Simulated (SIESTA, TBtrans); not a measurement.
# 17 atomic layers of CdS(001), S-terminated, between Ag(100) leads (relaxed at zero bias, lead layers held): electron transport, part 3 of 3

A study of how the conductance of 17 atomic layers of CdS(001), S-terminated, between Ag(100) leads (relaxed at zero bias, lead layers held) changes with the level of theory. The current runs along the third cell vector; the first and last atoms are layers of the leads.

SIESTA 5.4.2 and TBtrans 5.4.2; PBE, numerical atomic orbitals (DZP), PseudoDojo norm-conserving files converted to PSML; other levels are named step by step (the session's first sound run).

So far, conductance (G₀): step 5 (T(E) at 0 V, case PBE, DZP, periodic) 6.2e-4. Also open channels of the lead: step 5 1.84.

**7. Transmission at zero bias, case basis SZP**

This step: PBE, numerical atomic orbitals (SZP), PseudoDojo norm-conserving files converted to PSML; Hamiltonian of the periodic cell between leads' self-energies (TBtrans 5.4.2).

Contents of TBT.fdf:

```
TS.Voltage 0 eV
TBT.HS DEV.TSHS
%block TBT.k
  12 0 0 0.0
  0 12 0 0.0
  0 0 1 0.0
%endblock TBT.k
%block TBT.Contour.line
  from -1.02 eV to 1.02 eV
  delta 0.04 eV
  method mid-rule
%endblock TBT.Contour.line
TBT.T.Bulk true
TBT.DOS.Gf true
TBT.T.Eig 0
TBT.Elecs.Eta 0.0001 eV
%include DEV.fdf
```

The run is started by

```sh
$ OMP_NUM_THREADS=1 mpirun -n 4 tbtrans TBT.fdf > szp.tbt0.out
```

The program printed:

```text
[set-up: chosen lines alone; mixer, timer, moment and ruler lines and repeats of a warning are left out throughout]
                           *  WELCOME TO TBtrans  *
reinit: Reading from file TBT.fdf
reinit: System Label: DEV
tbt: Number of transport k-points = 74
tbt: Electronic temperature (reference)             =  300.0000 K
tbt: No applied bias
tbt:           >> Electrodes <<
tbt: >> Left
tbt:   Chemical shift                               =    0.000000 eV
tbt:   Electronic temperature                       =  300.000000 K
[...]
tbt:   Electronic temperature                       =  300.000000 K
tbt:   Electrode self-energy imaginary Eta          =  0.1000E-03 eV
ts:              >> TBtrans contour <<
 Left principal cell is perfect!
 Right principal cell is perfect!
Region (27): [A]-device
  [ 9 -- 35 ]
  [ 1 -- 8 ]
  [ 9 -- 14 ]
  [ 36 -- 43 ]
  [ 29 -- 35 ]
Region (6): [TRI] device region
tbt: [memory] sum of electrode and sparse: 7.616 MB
tbt: Estimated file size of DEV.TBT.nc: 7.581 MB
[...]
Currents (ensure entire Fermi function window):
Left -> Right, V [V] / I [A]:  0.00000     V /  0.00000     A
Left -> Right, V [V] / P [W]:  0.00000     V /  0.00000     W
```

It took 2.2 min on 4 MPI ranks of Arm Neoverse V1, shared host; peak memory 0.2 GiB.

This step gave:

```
transmission at the Fermi level : 8.74e-5
conductance                     : 9.08e-5 G₀
conductance per area            : 4.09e10 S/m²
thermopower                     : -34.27 μV/K
```

One spin. The transmission by energy, zero at the Fermi level:

energy (eV), log10 transmission and a bar from the least value:
```
   -1.000       -3.9 #####
   -0.920       -4.1 ####
   -0.880       -4.1 ###
   -0.800       -4.3 ##
   -0.720       -4.3 #
   -0.640       -4.4 #
   -0.600       -4.4 
   -0.520       -4.5 
   -0.440       -4.5 
   -0.360       -4.4 
   -0.320       -4.4 
   -0.240       -4.4 #
   -0.160       -4.3 ##
   -0.120       -4.2 ##
   -0.040       -4.1 ###
    0.000       -4.1 ####
    0.040       -4.0 #####
    0.120       -3.8 #######
    0.160       -3.7 ########
    0.240       -3.4 ##########
    0.320       -3.1 ##############
    0.360       -2.9 ################
    0.440       -2.4 #####################
    0.520       -2.1 #######################
    0.600       -2.2 ######################
    0.640       -2.2 #######################
    0.720       -1.6 ############################
    0.760       -1.6 #############################
    0.800       -1.7 ###########################
    0.880       -1.9 #########################
    0.920       -1.7 ###########################
    0.960       -1.4 ##############################
    1.000       -1.6 ############################
```

The conductance is 9.1e-5 G0, 0.15 times that of the case PBE, DZP, periodic. The thermopower is negative, since T(E) rises through the Fermi level. A single transverse k-point gives 87 % of T at the Fermi level, so the value hangs on the mesh. Per area that is a resistance of 24.5 Ω µm².

**8. Levels compared**

This step: transmission of one junction over levels of basis, functional and code, with cost (SIESTA post-processed).

The levels are set side by side. They share one geometry, unless a row names other leads, so they differ by the settings that each row names.

Times from shared hosts. Ladder, by row:

```tsv
level	program	T at E_F, sum over listed spins	conductance (G0)	r.m.s. of T(E) from the first row	core-minutes, all zero-bias steps
PBE, DZP, periodic	TBtrans	5.56e-4	6.19e-4	0	68.99
basis SZP	TBtrans	8.74e-5	9.08e-5	0.008063	24.67
```

1e-10 stands for smaller values and for energies where a level's lead has no channel. Transmission against energy, zero at the Fermi level:

```tsv
energy (eV)	PBE, DZP, periodic	basis SZP
-1.000	2.8e-4	1.2e-4
-0.960	2.3e-4	9.9e-5
-0.880	1.6e-4	7.1e-5
-0.840	1.4e-4	6.2e-5
-0.800	1.3e-4	5.5e-5
-0.720	1.1e-4	4.5e-5
-0.680	1.0e-4	4.1e-5
-0.640	9.6e-5	3.9e-5
-0.560	9.2e-5	3.5e-5
-0.520	9.2e-5	3.5e-5
-0.440	9.8e-5	3.4e-5
-0.400	1.0e-4	3.5e-5
-0.360	1.1e-4	3.6e-5
-0.280	1.3e-4	3.9e-5
-0.240	1.5e-4	4.2e-5
-0.200	1.8e-4	4.6e-5
-0.120	2.6e-4	5.6e-5
-0.080	3.2e-4	6.4e-5
-0.040	4.2e-4	7.4e-5
0.000	5.6e-4	8.7e-5
0.040	7.7e-4	1.1e-4
0.080	0.00112	1.3e-4
0.120	0.00172	1.6e-4
0.200	0.00437	2.8e-4
0.240	0.00637	3.9e-4
0.280	0.00744	5.6e-4
0.360	0.00654	0.00139
0.400	0.00705	0.00238
0.440	0.0101	0.00418
0.520	0.0305	0.00734
0.560	0.0250	0.00645
0.640	0.0152	0.00678
0.680	0.0166	0.0115
0.720	0.0281	0.0246
0.760	0.0395	0.0282
0.800	0.0281	0.0185
0.840	0.0259	0.0136
0.880	0.0278	0.0128
0.960	0.0398	0.0382
1.000	0.0582	0.0269
```

**9. Summary of results**

| Item | Value |
| --- | --- |
| conductance, PBE, DZP, periodic | 6.2e-4 G₀ |
| conductance, basis SZP | 9.1e-5 G₀ |
| largest force component left on a free atom in the relaxation shown, at its settings | 0.0969 eV/Å |

The conductance is 6.2e-4 G0 by PBE, DZP, periodic and spans 9.1e-5 (basis SZP) to 6.2e-4 G0 (PBE, DZP, periodic) over the 2 levels of the ladder counted here; side tests aren't counted. So the choice decides the result. In the case PBE, DZP, periodic the junction passes 0.034 % of what the lead's channels allow, which is tunnelling. Among rungs that give a conductance the cost spans 25 to 69 core-minutes on shared hosts, where costs within about 30 % count as alike and the number of cycles enters too; no other level comes within 10 % of the conductance by PBE, DZP, periodic. The transverse mesh and the energy step were not refined, so the conductance is not shown to be converged. The barrier is strained to the lead's lattice, with one termination and registry; semilocal functionals give it too small a gap. Of the session's 8 records, 1 is not shown: repeated electrode runs and relaxations, cycles of the same form as earlier ones, some side tests of settings, or summaries that rest on unsound runs.

[Logs are printed without paths, hosts, clocks, repeated set-up lines and the standing remarks that a program may print on its own settings, such as how far it seeks lower states.]

[Hosts, paths, dates, database ids (printed as entryN), source tags and the programs' standing remarks are cut or masked in the printed files.]

[The hand estimate by Mott's formula is printed only where it lies within 25 % of the full integral.]
